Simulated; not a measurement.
# Calculated records

**Random alloy of the diamond Si-Ge line, x = 0.375 (64 atoms): geometry optimisation**

The cell holds 64 atoms: 24 Ge and 40 Si. Its edges and angles: a = 11.156 Å, b = 11.149 Å, c = 11.157 Å, α = 90.0°, β = 90.0°, γ = 90.0°. It derives from Si (diamond Si-Ge) and Ge, repeated 2×2×2. diamond Si-Ge: 64 atoms, 24 of 64 Si sites given to Ge at random, cell and internal coordinates interpolated linearly between the end members (Vegard's rule), displaced by a Gaussian of 0.02 Å. Lattice constants are starting values near those of PBE; then relaxed.

```
method                                           : Kohn-Sham DFT, PBE, PAW (set soft_2), plane waves (and 3 further levels or steps)
program                                          : unnamed code
settings of one run                              : cutoff 420 eV, 1×1×1 k-mesh, Fermi-Dirac occupations, smearing width 0.025 eV, threads 4, repeats 1×1×1, PAW set soft 2
cost                                             : 7 runs, 8.5 min in all on 4 threads of AMD EPYC 7R43, shared host (the runs of this entry)
notes                                            : One k-point samples the zone, so gaps and level spacings can miss the band edges. Between filled and empty levels lie 0.493 eV (at Γ alone); a semilocal functional tends to put such gaps too low. The host structure and its lattice constant were typed by rule, without a check against the phase diagram. Only the Γ point is sampled in the main run, in a cell whose shortest periodic width is 11 Å.
energy change in the relaxation                  : -16.55 meV/atom
r.m.s. displacement                              : 0.055 Å
largest displacement                             : 0.105 Å
free energy per atom                             : -2007.8704 eV/atom
density                                          : 3.43 g/cm³
pressure                                         : 0.007053 GPa
r.m.s. force component                           : 0.00454 eV/Å
spacing of highest filled and lowest empty level : 0.4932 eV
wall time of the 7 DFT runs                      : 8.5 min
```

Relaxation lowers the energy by 16.6 meV/atom and moves atoms by 0.055 Å r.m.s.; the r.m.s. force component goes from 0.40 to 0.0045 eV/Å. Displacements are taken in the final cell, so they leave out its strain. By the final cutoffs no bond was broken or made. The cell shrank by 0.1 % in volume.

[Logs are printed without paths, hosts, clocks, repeated set-up lines and the standing remarks that a program may print on its own settings, such as how far it seeks lower states.]

[Hosts, paths, dates, database ids (printed as entryN), source tags and the programs' standing remarks are cut or masked in the printed files.]
